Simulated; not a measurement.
# LaBi (model cell, started as CsCl type): a soft mode frozen in

Wanted: the energy along a soft mode of LaBi (model cell, started as CsCl type) and the structure at the end.

Method: DFT PBEsol, scalar-relativistic, plane waves, PAW.

The structure was built from a prototype and need not be the compound's stable phase.

### 1. The structure

Symmetry: Pm-3m, No. 221, cubic system. Conventional cell: a = 3.981 Å, b = 3.981 Å, c = 3.981 Å, α = 90.00°, β = 90.00°, γ = 90.00°. Nearest to La lie 8 Bi at 3.45 Å. Nearest to Bi lie 8 La at 3.45 Å. Farther neighbours are not listed.

Structure file:

```cif
data_structure
_symmetry_space_group_name_H-M 'Pm-3m'
_symmetry_Int_Tables_number 221
_cell_length_a 3.9811
_cell_length_b 3.9811
_cell_length_c 3.9811
_cell_angle_alpha 90.000
_cell_angle_beta 90.000
_cell_angle_gamma 90.000
_cell_volume 63.10
loop_
_atom_site_label
_atom_site_type_symbol
_atom_site_symmetry_multiplicity
_atom_site_Wyckoff_symbol
_atom_site_fract_x
_atom_site_fract_y
_atom_site_fract_z
_atom_site_occupancy
La1 La 1 a 0.00000 0.00000 0.00000 1
Bi1 Bi 1 b 0.50000 0.50000 0.50000 1
```

### 2. The dispersion

The cell comes from relaxations at this level that are not shown. Stability and thermal properties need the whole zone. Linear response on a 4×4×4 q mesh gives force constants as far as a supercell of that size would.

File input.yaml:

```yaml
crystal:
  lattice:
    - [3.9810793579, 0.0, 0.0]
    - [0.0, 3.9810793579, 0.0]
    - [0.0, 0.0, 3.9810793579]
  atoms:
    - { symbol: La, position: [0.0, 0.0, 0.0] }
    - { symbol: Bi, position: [0.5, 0.5, 0.5] }
kpoints:
  mp_grid: { grid: [12, 12, 12] }
hamiltonian:
  xc: pbesol
scf:
  occupations: { method: methfessel_paxton, width: 0.15 }
output:
  eigenvalues: true
phonons:
  method: dfpt
  qmesh: [4, 4, 4]
  temperatures: { t_max: 1000, t_step: 50 }
  qpath:
    path:
      - [[0.0, 0.0, 0.0], [0.0, 0.5, 0.0], [0.5, 0.5, 0.0], [0.0, 0.0, 0.0], [0.5, 0.5, 0.5], [0.0, 0.5, 0.0]]
      - [[0.5, 0.5, 0.5], [0.5, 0.5, 0.0]]
    npoints: 10
```

The run is started by

```
$ dft run input.yaml --threads 4 --pin off --max-ram 7168MiB --backend cpu --events-out ev --progress --plain --runs-dir out
```

Numbers of over 12 decimals in the logs are rounded to 6 here.

The log of the run:

```text
Engine: dft, aarch64-unknown-linux-gnu
Pseudopotentials: kind: paw
Pseudopotential: La, paw, valence charge 11, recommended cutoff 420 eV (normal), La.paw
Pseudopotential: Bi, paw, valence charge 15, recommended cutoff 420 eV (normal), Bi.paw
Functional definition: PBEsol
  exchange = pbesol_x
  correlation = pbesol_c
Crystal: 2 atoms, lattice volume = 63.096 Å³
Basis set: ecut = 420 eV, 1237 PW (Γ), exchange–correlation on 54×54×54 points (8 copies of the dense FFT grid, shifted against one another)
Bands: 17, of which v1, the nominal top of the filled ones, is band 13 counted from 1 (12 counted from 0)
Symmetry: 48 space group operations
k-points: 84 of 1728
Non-local potential: La, projectors of the file, l = 0: 3, l = 1: 2, l = 2: 2, l = 3: 3
Non-local potential: Bi, projectors of the file, l = 0: 2, l = 1: 2, l = 2: 2, l = 3: 2
PAW form: soft (Blöchl's): semilocal exchange-correlation on the pseudo side does not see the compensation charge
PAW frozen core: La, regenerated for the run's functional, and the local potential with it (the file was generated under x = pbe(κ = 0.804, μ = 0.219515), c = pbe(β = 0.066725))
PAW frozen core: Bi, regenerated for the run's functional, and the local potential with it (the file was generated under x = pbe(κ = 0.804, μ = 0.219515), c = pbe(β = 0.066725))
PAW one-centre angular grid: La, 590 points (default); XC on 64 Gauss nodes
PAW one-centre angular grid: Bi, 590 points (default); XC on 64 Gauss nodes
Initial density: superposition of atomic densities (neutral atoms: chi_scale 0, normalization atom), corrected by the library's trained network
Initial wavefunctions: pseudopotential atomic-orbital guess
Functional: x = pbesol(κ = 0.804, μ = 0.123457), c = pbesol(β = 0.046)
SCF iter   1: F=—  HF=-18405.011256 eV  |F-HF|=—  |Δ(HF+E_count)|=         —  Δρ=7.38e-3  dr2=6.63e-2  ethr=1.77e-3  ⟨swp⟩=4.1  Hψ=5948  notcnv=0
preconditioner: auto → Kerker (q_TF=auto, 2.354 Å⁻¹)  [metal: Δε(μ)=0.012 eV  Ē_g=16.039 eV  σ=0.150 eV  W_gap=0.07  n_scr=18 (ndim 8)  ℏωp=22.9 eV  f_vac=0.000  D(μ)=1.92/eV (n_scr^D=18)]
SCF iter   2: F=—  HF=-18405.001683 eV  |F-HF|=—  |Δ(HF+E_count)|=   9.57e-3  S|Δr|=    0.00e0  Δρ=4.24e-3  dr2=2.02e-2  ethr=2.55e-4  ⟨swp⟩=1.0  Hψ=2101  notcnv=0
SCF iter   3: F=—  HF=-18404.998028 eV  |F-HF|=—  |Δ(HF+E_count)|=   3.66e-3  S|Δr|=    0.00e0  Δρ=7.63e-4  dr2=3.97e-4  ethr=7.78e-5  ⟨swp⟩=2.0  Hψ=2133  notcnv=0
SCF iter   4: F=—  HF=-18404.998014 eV  |F-HF|=—  |Δ(HF+E_count)|=   1.37e-5  S|Δr|=    0.00e0  Δρ=2.32e-4  dr2=3.15e-5  ethr=1.53e-6  ⟨swp⟩=2.0  Hψ=2458  notcnv=0
SCF iter   5: F=—  HF=-18404.998020 eV  |F-HF|=—  |Δ(HF+E_count)|=   6.48e-6  S|Δr|=    0.00e0  Δρ=4.31e-5  dr2=1.13e-6  ethr=1.21e-7  ⟨swp⟩=2.0  Hψ=1617  notcnv=0
SCF iter   6: F=—  HF=-18404.998026 eV  |F-HF|=—  |Δ(HF+E_count)|=   5.79e-6  S|Δr|=    0.00e0  Δρ=7.14e-6  dr2=2.38e-8  ethr=4.35e-9  ⟨swp⟩=2.4  Hψ=2483  notcnv=0
SCF iter   7: F=—  HF=-18404.998026 eV  |F-HF|=—  |Δ(HF+E_count)|=   5.34e-9  S|Δr|=    0.00e0  Δρ=1.57e-6  dr2=1.04e-9  ethr=9.15e-11  ⟨swp⟩=2.1  Hψ=2378  notcnv=0
SCF iter   8: F=—  HF=-18404.998026 eV  |F-HF|=—  |Δ(HF+E_count)|=  2.91e-11  S|Δr|=    0.00e0  Δρ=3.76e-7  dr2=5.12e-11  ethr=4.01e-12  ⟨swp⟩=2.1  Hψ=2456  notcnv=0
SCF iter   9: F=-18404.998026 eV  HF=-18404.998026 eV  |F-HF|=3.64e-12  |Δ(HF+E_count)|=  2.55e-11  S|Δr|=    0.00e0  Δρ=6.75e-8  dr2=2.34e-12  ethr=1.00e-12  ⟨swp⟩=6.5  Hψ=7609  notcnv=0
SCF 1 converged in 9 iterations: F = -18404.998026 eV  dr2 = 2.34e-12
  greatest PAW one-centre occupation: 0.987 electrons in one spin orbital (limit 2), on the Bi atom at site 1 (counted from 0), in its partial waves of l = 2
Initial density: read from a saved state, or passed on in memory by an earlier SCF of this step, an earlier step, the calling program or the single point that the run made first
iter 1 solved again at ethr=1.68e-7 eV; its pass at ethr=3.10e-3 eV (dr2=4.36e-5 eV) is discarded
SCF iter   1: F=—  HF=-18404.998022 eV  |F-HF|=—  |Δ(HF+E_count)|=         —  Δρ=1.12e-6  dr2=7.35e-10  ethr=1.68e-7  ⟨swp⟩=3.7  Hψ=10999  notcnv=0
eigensolver tolerance schedule: the retry pair's looser diagonalisation over-reported the residual by 59331.27 of it (diagonalisation noise at an unbounded share of the residual, at the tolerance the schedule requests for it); recorded, not acted on — ethr = c·dr2/N_el stays at c = 1.0e-1
preconditioner: auto → Kerker (q_TF=auto, 2.354 Å⁻¹)  [metal: Δε(μ)=0.039 eV  Ē_g=15.925 eV  σ=0.150 eV  W_gap=0.22  n_scr=18 (ndim 8)  ℏωp=22.9 eV  f_vac=0.000  D(μ)=2.07/eV (n_scr^D=18)]
SCF iter   2: F=—  HF=-18404.998026 eV  |F-HF|=—  |Δ(HF+E_count)|=   3.72e-6  S|Δr|=    0.00e0  Δρ=5.55e-7  dr2=1.61e-10  ethr=2.83e-12  ⟨swp⟩=4.0  Hψ=4649  notcnv=0
SCF iter   3: F=—  HF=-18404.998026 eV  |F-HF|=—  |Δ(HF+E_count)|=  2.55e-11  S|Δr|=    0.00e0  Δρ=3.64e-7  dr2=7.17e-11  ethr=1.00e-12  ⟨swp⟩=1.0  Hψ=1428  notcnv=0
SCF iter   4: F=—  HF=-18404.998026 eV  |F-HF|=—  |Δ(HF+E_count)|=  2.18e-11  S|Δr|=    0.00e0  Δρ=1.79e-7  dr2=1.96e-11  ethr=1.00e-12  ⟨swp⟩=1.0  Hψ=1428  notcnv=0
SCF iter   5: F=-18404.998026 eV  HF=-18404.998026 eV  |F-HF|=3.64e-12  |Δ(HF+E_count)|=    0.00e0  S|Δr|=    0.00e0  Δρ=1.00e-7  dr2=5.90e-12  ethr=1.00e-12  ⟨swp⟩=2.3  Hψ=2914  notcnv=0
SCF 2 converged in 5 iterations: F = -18404.998026 eV  dr2 = 5.90e-12
phonons: the bands overlap, so this run is a metal and interpolates without the dipole-dipole term. If the crystal is really an insulator or semiconductor, its LO-TO splitting is missing
NSCF: frozen V_eff on 84 k-points
WARN: eigensolver did not converge in 14 slots of this pass, the one above among them; of largest residual over every band (k=78): 1 band(s) unlocked (lowest unlocked band 16, counted from 0; max residual 1.19e-2 eV among the unlocked bands, 1.19e-2 eV over every band); of lowest unlocked band (k=8): band 16
NSCF: frozen V_eff on 196 k-points
DFPT response loops at q = (0, 0, 0) (fractional): preconditioner auto → Kerker (q_TF=auto, 2.354 Å⁻¹) (partly filled bands, converged f_vac=0.000); β = 1.00, the filter's whole step (`scf.mixing.beta` (0.50) is not read by the response loops under this deck's `scf.mixing.preconditioner`; to damp them name `kerker` or `kerker_dos`, under which they read `scf.mixing.beta`, and type it under 1.00, their step now; both keys bind the ground state too); Broyden in place of MSR1
NSCF: frozen V_eff on 1176 k-points
DFPT response loops at q = (0, 0, 0.25) (fractional): mixed as the last ones told, above
NSCF: frozen V_eff on 686 k-points
DFPT response loops at q = (0, 0, -0.5) (fractional): mixed as the last ones told, above
NSCF: frozen V_eff on 2016 k-points
DFPT response loops at q = (0, 0.25, 0.25) (fractional): mixed as the last ones told, above
NSCF: frozen V_eff on 1176 k-points
DFPT response loops at q = (0, 0.25, -0.5) (fractional): mixed as the last ones told, above
NSCF: frozen V_eff on 686 k-points
DFPT response loops at q = (0, -0.5, -0.5) (fractional): mixed as the last ones told, above
NSCF: frozen V_eff on 1872 k-points
DFPT response loops at q = (0.25, 0.25, 0.25) (fractional): mixed as the last ones told, above
NSCF: frozen V_eff on 2016 k-points
DFPT response loops at q = (0.25, 0.25, -0.5) (fractional): mixed as the last ones told, above
NSCF: frozen V_eff on 1176 k-points
DFPT response loops at q = (0.25, -0.5, -0.5) (fractional): mixed as the last ones told, above
NSCF: frozen V_eff on 392 k-points
DFPT response loops at q = (-0.5, -0.5, -0.5) (fractional): mixed as the last ones told, above
SCF converged after 9 iterations
Stability not checked: this state was not tested for a lower state beside it, because cold or Methfessel-Paxton smearing, or corrected tetrahedra, fill the levels in a way that the test cannot read (fill_not_monotonic; see scf.lower_state_search)
Free energy (F): -18404.998026 eV
Harris-Foulkes:  -18404.998026 eV  (|F-HF|=3.64e-12)
Internal energy: -18404.998155 eV  (E = F + TS)
E sigma→0 (E₀):  -18404.998058 eV
Entropy (-TS):   0.000128 eV (0.064 meV/atom)
Fermi energy:    12.199383 eV
--- Per-component energies (eV) ---
  E_band       = -98.264932
  E_kinetic    = 497.069757
  E_local      = -1748.013287  (includes V_loc(G=0)·N_el)
  E_nonlocal   = 657.957438
  E_hartree    = 570.008206
  E_xc         = -288.498804
  E_vxc        = -291.499336  (∫ρ·V_xc dr)
  E_paw        = -15839.754759  (= ΣΔE_a)
  E_vpaw       = -353.795436  (= ΣTr[D̂ρ^β])
  E_aug_tail   = -0.000461  (compensation charges beyond the density's cutoff)
  E_ewald      = -2254.025507
  E_core_change = 0.259262  (= ΣΔE_core)
  E_smearing   = 0.000128  (= −TS)
  E_closure    = -0.000000  (closes the sum)
  Σ components = -18404.998026   (vs F -18404.998026, Δ=0.00e0)
--- Band table (eV; the first three rows and the last of 84) ---
  k-point 0: bands = [... 9 lower, 1.0295, 11.5210, 11.5210, 12.5519, 12.5519, 12.5519, 13.9092, 13.9092]
  k-point 1: bands = [... 9 lower, 1.1017, 11.2816, 11.5506, 12.4750, 12.4783, 12.4783, 13.8957, 13.9099]
  k-point 2: bands = [... 9 lower, 1.3016, 10.4998, 11.6356, 12.2752, 12.2752, 12.7088, 13.8552, 13.9139]
  k-point 83: bands = [... 9 lower, 2.8166, 8.5926, 8.5926, 8.5926, 13.9207, 13.9207, 13.9207, 14.1582]
--- Phonons (Γ-DFPT): 2 representative perturbations + reference (Σ response iterations 6) ---
  ASR residual: 4.728e-5 → 0.000e0 eV/Å²; symmetrization residual: 1.958e-5 eV/Å²
  ASR residual per site (eV/Å²): 2.05e-5 4.73e-5
  Γ frequencies (cm⁻¹): 0.00 0.00 0.00 79.62 79.62 79.62
--- Phonons (arbitrary-q DFPT): 10 irreducible q on the 4×4×4 mesh ---
  q = [0.0000, 0.0000, 0.0000] (star 1, of the zone-centre solve; hermiticity 2.01e-5, symmetrization 6.82e-12): -0.00 0.00 0.00 79.62 79.62 79.62
  q = [0.0000, 0.0000, 0.2500] (star 6, 4 solved perturbations in 1848 linear systems a pass and spin channel, the states on 588 of 1728 k-point pairs; hermiticity 1.02e-5, symmetrization 8.81e-13): -29.69 -29.69 55.97 68.90 68.90 88.62
  q = [0.0000, 0.0000, -0.5000] (star 3, 4 solved perturbations in 1078 linear systems a pass and spin channel, the states on 343 of 1728 k-point pairs; hermiticity 1.01e-13, symmetrization 4.82e-13): -53.79 -53.79 58.91 58.91 83.26 86.10
  q = [0.0000, 0.2500, 0.2500] (star 12, 4 solved perturbations in 3108 linear systems a pass and spin channel, the states on 1008 of 1728 k-point pairs; hermiticity 6.74e-6, symmetrization 5.51e-13): -40.98 35.57 59.91 68.53 75.17 102.25
  q = [0.0000, 0.2500, -0.5000] (star 12, 6 solved perturbations on 588 of 1728 k-point pairs; hermiticity 3.23e-6, symmetrization 2.70e-14): -42.94 48.17 53.84 56.24 94.86 106.41
  q = [0.0000, -0.5000, -0.5000] (star 3, 4 solved perturbations in 1078 linear systems a pass and spin channel, the states on 343 of 1728 k-point pairs; hermiticity 5.58e-6, symmetrization 8.93e-13): -53.23 35.44 50.38 50.38 117.94 117.94
  q = [0.2500, 0.2500, 0.2500] (star 8, 2 solved perturbations on 936 of 1728 k-point pairs; hermiticity 2.18e-6, symmetrization 4.54e-13): 42.94 42.94 57.22 79.92 90.67 90.67
  q = [0.2500, 0.2500, -0.5000] (star 12, 4 solved perturbations in 3108 linear systems a pass and spin channel, the states on 1008 of 1728 k-point pairs; hermiticity 2.02e-6, symmetrization 8.22e-13): 44.88 48.66 55.20 70.70 96.35 108.33
  q = [0.2500, -0.5000, -0.5000] (star 6, 4 solved perturbations in 1848 linear systems a pass and spin channel, the states on 588 of 1728 k-point pairs; hermiticity 4.51e-6, symmetrization 2.95e-13): 55.89 55.89 58.91 60.81 105.28 105.28
  q = [-0.5000, -0.5000, -0.5000] (star 1, 2 solved perturbations on 196 of 1728 k-point pairs; hermiticity 3.54e-13, symmetrization 1.33e-12): 75.30 75.30 75.30 84.99 84.99 84.99
  sum rule: each row above includes the acoustic sum rule's correction from the zone centre's row sums; it moved no ω² by more than (0.25 cm⁻¹)²
  mesh force constants: q→R imaginary residual 3.34e-18; ASR residual 4.728e-5 → 0.000e0 eV/Å²; symmetrization residual 3.109e-15 eV/Å²
  interpolated dispersion: 62 rows × 6 modes
  density of states and harmonic sums: on the 16×16×16 q-mesh, interpolated from the force constants of a 4×4×4 supercell (no non-analytic term)
  largest difference from the sums on the solved wave vectors: F 7.57e-3 eV, S 1.54e-5 and C_V 7.82e-6 eV/K
  zero-point energy: 0.022547 eV/cell   skipped modes (ω ≤ 0): 142, of them read as no rigid motion or as one in doubt: 139 (8.401e-1 modes/cell left out, lowest -53.79 cm⁻¹)   left out of the sums: 1.40e-1 of the cell's modes: C_V's classical limit lies that fraction below 3 k_B per atom; for a crystal, a wire or a layer, F and S can be off by more, and a phonons.interpolated_qmesh denser along its periods is the remedy for the sampling
```

Wall time 8.3 min (4 threads of Arm Neoverse V2, shared host); peak memory 3.1 GiB.

This step gave:

| Item | Value |
| --- | --- |
| volume per atom | 31.55 Å³ |
| gap on the k-mesh | 0 eV |
| sum-rule residual before enforcement | 4.73e-5 eV/Å² |
| lowest frequency on the path | -53.79 cm⁻¹ |
| point group | m-3m |
| highest frequency on the path or at a solved wavevector | 117.9 cm⁻¹ |
| highest optical mode at the zone centre (no LO-TO term) | 79.62 cm⁻¹ |
| lowest optical zone-centre mode | 79.62 cm⁻¹ |
| lowest mode on the q mesh (acoustic modes at Γ apart) | -53.79 cm⁻¹ |

Frequencies (cm⁻¹) solved at each irreducible wavevector; negative means imaginary. Frequencies by wavevector, by row:

```csv
q in reciprocal lattice units,star,mode 1,mode 2,mode 3,mode 4,mode 5,mode 6
0 0 0,1,0,0,0,79.6,79.6,79.6
0 0 0.25,6,-29.7,-29.7,56,68.9,68.9,88.6
0 0 -0.5,3,-53.8,-53.8,58.9,58.9,83.3,86.1
0 0.25 0.25,12,-41,35.6,59.9,68.5,75.2,102.2
0 0.25 -0.5,12,-42.9,48.2,53.8,56.2,94.9,106.4
0 -0.5 -0.5,3,-53.2,35.4,50.4,50.4,117.9,117.9
0.25 0.25 0.25,8,42.9,42.9,57.2,79.9,90.7,90.7
0.25 0.25 -0.5,12,44.9,48.7,55.2,70.7,96.3,108.3
0.25 -0.5 -0.5,6,55.9,55.9,58.9,60.8,105.3,105.3
-0.5 -0.5 -0.5,1,75.3,75.3,75.3,85,85,85
```

Interpolated from a 4×4×4 q mesh. The phonon branches at the labelled points (cm⁻¹):

```csv
point,branch 1,branch 2,branch 3,branch 4,branch 5,branch 6
Γ,0,0,0,80,80,80
halfway,-30,-30,56,69,69,89
X,-54,-54,59,59,83,86
halfway,-43,48,54,56,95,106
M,-53,35,50,50,118,118
halfway,-41,36,60,68,75,102
Γ,0,0,0,80,80,80
halfway,43,43,57,80,91,91
R,75,75,75,85,85,85
halfway,45,49,55,71,96,108
X,-54,-54,59,59,83,86
jump to R,75,75,75,85,85,85
halfway,56,56,59,61,105,105
M,-53,35,50,50,118,118
```

The phonon branches as a text plot (rows in cm⁻¹):

```
    114 |           *******                                   ***
    107 |            *   * **                      ***       *
    100 |          **        *             **     **  *     *
     93 |    **   **      *   **        **** *   *  ****   *
     86 |  **  ****        **   *   ****    *****      ****
     79 |***   *             *  ****    *     ** **        *
     71 |   * *              ***    ****     *  ******    ***
     64 |    **           ***              ***   * *  **   ***
     57 |   *  *******   **  *          *** *     * *  ***  **
     50 |           ******    *        * ***       ****       ***
     43 |            **   ***           *           *          *
     36 |  *       *   **    * *     **              *          *
     28 | *                   * *   *  *
     21 |                      *     **
     14 |*                      ** **                 *       *
      7 |                        * *
      0 |                         *
     -7 |**                      *                    *
    -14 |  *      *             *
    -22 |
    -29 |   *                  *
    -36 |    *                *                        *       *
    -43 |     *    **     ****
    -50 |      ****  *****                              **      *
         Γ      X      M          Γ            R        X|R     M
```

Symmetry leaves 10 wavevectors to solve. The lowest mode among them, the acoustic zeros apart, lies at q = (0, 0, -0.5) and is imaginary, 53.8i cm⁻¹, so the energy falls along it.

### 3. The mode frozen in, largest atomic shift 0 Å

The mode followed lies at q = (0, 0, -0.5) with frequency 53.8i cm⁻¹ and is 2-fold degenerate, the softest among the wavevectors solved. At small amplitude the distorted cell has space group no. 11 by a symmetry search on the positions. The undistorted cell that holds it gives the zero of energy on the same k mesh.

System of this step: LaBi (model cell, started as CsCl type). It takes space group Pm-3m (No. 221, cubic). Conventional cell: a = 3.981 Å, b = 3.981 Å, c = 3.981 Å, α = 90.00°, β = 90.00°, γ = 90.00°. La has 8 Bi at 3.45 Å nearest. Nearest to Bi lie 8 La at 3.45 Å. Farther neighbours are not listed.

File input.yaml:

```yaml
crystal:
  lattice:
    - [3.9810793579, 0.0, 0.0]
    - [0.0, 3.9810793579, 0.0]
    - [0.0, 0.0, 7.9621587158]
  atoms:
    - { symbol: La, position: [0.0, 0.0, 0.0] }
    - { symbol: La, position: [0.0, 0.0, 0.5] }
    - { symbol: Bi, position: [0.5, 0.5, 0.25] }
    - { symbol: Bi, position: [0.5, 0.5, 0.75] }
kpoints:
  mp_grid: { grid: [10, 10, 6] }
hamiltonian:
  xc: pbesol
scf:
  occupations: { method: methfessel_paxton, width: 0.15 }
output:
  forces: true
  stress: true
  eigenvalues: true
```

The log of the run:

```text
[...]
Crystal: 4 atoms, lattice volume = 126.192 Å³
Basis set: ecut = 420 eV, 2475 PW (Γ), exchange–correlation on 54×54×108 points (8 copies of the dense FFT grid, shifted against one another)
Bands: 32, of which v1, the nominal top of the filled ones, is band 26 counted from 1 (25 counted from 0)
Symmetry: 32 space group operations
[...]
k-points: 84 of 600
[...]
k-point 0: bands = [... 22 lower, 11.5064, 11.5198, 11.5203, 12.0821, 12.5546, 12.5558, 12.5558, 13.5995, ... 2 higher]
  k-point 1: bands = [... 22 lower, 11.5494, 11.5698, 11.5698, 12.0319, 12.4771, 12.4820, 12.4820, 13.6329, ... 2 higher]
  k-point 2: bands = [... 22 lower, 11.6344, 11.7486, 11.7486, 11.9083, 12.2785, 12.2785, 12.7104, 13.6024, ... 2 higher]
  k-point 83: bands = [... 22 lower, 9.2350, 9.2350, 10.2204, 10.2204, 13.2509, 13.2509, 13.8899, 13.8899, ... 2 higher]
[key lines of the parts left out:]
SCF converged after 6 iterations
Free energy (F): -36809.989687 eV
Fermi energy:    12.197171 eV
P = ⅓ Tr σ = 0.0440 GPa (0.440 kbar)
```

Wall time 5.1 s (4 threads); peak memory 0.59 GiB.

Numbers from this step:

| Property | Result |
| --- | --- |
| pressure | 0.04396 GPa |
| energy from the undistorted cell | 0 meV/atom |

The run ends at a pressure of 0.04 GPa.

[end of part 1 of 3]

[Logs are printed without paths, hosts, clocks, repeated set-up lines and the standing remarks that a program may print on its own settings, such as how far it seeks lower states.]

[Hosts, paths, dates, database ids (printed as entryN), source tags and the programs' standing remarks are cut or masked in the printed files.]
